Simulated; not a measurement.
## W(100) slab, 5 layers, mode at q = (-0.5, -0.5, 0) of 100.8i cm⁻¹, pattern of space group no. 53: energy from the parent against largest atomic shift, fitted and tested on a withheld row

System: W(100) slab, 5 layers, mode at q = (-0.5, -0.5, 0) of 100.8i cm⁻¹, pattern of space group no. 53, 10 W in the cell. Cell as run: a = 4.356, b = 4.356, c = 36.460 Å, angles 90.0, 90.0, 90.0°, 10 atoms. From the study “W(100) slab, 5 layers: following an unstable mode”.

Method: DFT PBEsol, scalar-relativistic, plane waves, PAW; PAW set soft_1. Settings shared by all rows: cutoff 420 eV, Methfessel-Paxton occupations, smearing width 0.2 eV. Each path keeps the symmetry of its pattern, so a lower phase may lie along a pattern not tried. The q mesh stands for a supercell only 6.2 Å across, so branches between the solved wavevectors are rough. In a sheet or slab the interpolated bending branch near Γ is rough, since the rotational sum rule isn't imposed. Spin-orbit coupling is left out, which can matter for the heavy elements here. The starting cell was built on a prototype and not taken from a measurement.

Results; the value marked ? is withheld:

```tsv
largest atomic shift (Å)	energy from the parent (meV/atom)
0	0.00
0.04	-2.33
0.08	-8.48
0.14	?
0.22	-29.76
0.32	6.94
```

Q: What energy from the parent should the row at largest atomic shift = 0.14 Å hold? Fit a suitable law to the other rows.

**Law.** Measured from the parent, where it is zero, the energy is expanded in even powers of the amplitude, as for a mode whose two signs are alike. In symbols, E = c2 u² + c4 u⁴ + c6 u⁶, with energy from the parent in meV/atom.

**Fit.** Least squares on 4 rows gives c2 = -1450.3, c4 = 19444.4 and c6 = -45112.

```tsv
largest atomic shift (Å)	computed	fit	computed − fit
0.04	-2.33	-2.271	-0.059
0.08	-8.48	-8.497	0.017
0.22	-29.76	-29.760	0.000
0.32	6.94	6.940	0.000
```

The quadratic term is negative, so the parent is unstable along this mode; the fit's minimum lies at u = 0.21 Å, 30 meV/atom down.

**Prediction.** At largest atomic shift = 0.14 Å the law predicts -21.296 meV/atom. The computed value is -21.34 meV/atom, 0.044 below the prediction (0.2 % of it). The row lies between fitted rows, so this is an interpolation.

Measured cost of this study's runs, whether or not they are used above (PBEsol, W, cutoff 420 eV), all on 8 threads of Arm Neoverse V1, shared host:

| run | atoms | k-mesh | q-mesh | runs | wall time |
| --- | --- | --- | --- | --- | --- |
| SCF | 5 | 6×6×1 | – | 1 | 2.1 s |
| cell relaxation | 5 | 6×6×1 | – | 1 | 19 s |
| cell relaxation | 5 | 12×12×1 | – | 2 | 23 to 32 s each |
| DFPT phonons | 5 | 12×12×1 | – | 1 | 3 min |
| DFPT phonons | 5 | 12×12×1 | 2×2×1 | 1 | 8.6 min |
| SCF | 10 | 8×8×1 | – | 6 | 9.9 to 25 s each |

[Logs are printed without paths, hosts, clocks, repeated set-up lines and the standing remarks that a program may print on its own settings, such as how far it seeks lower states.]

[Hosts, paths, dates, database ids (printed as entryN), source tags and the programs' standing remarks are cut or masked in the printed files.]
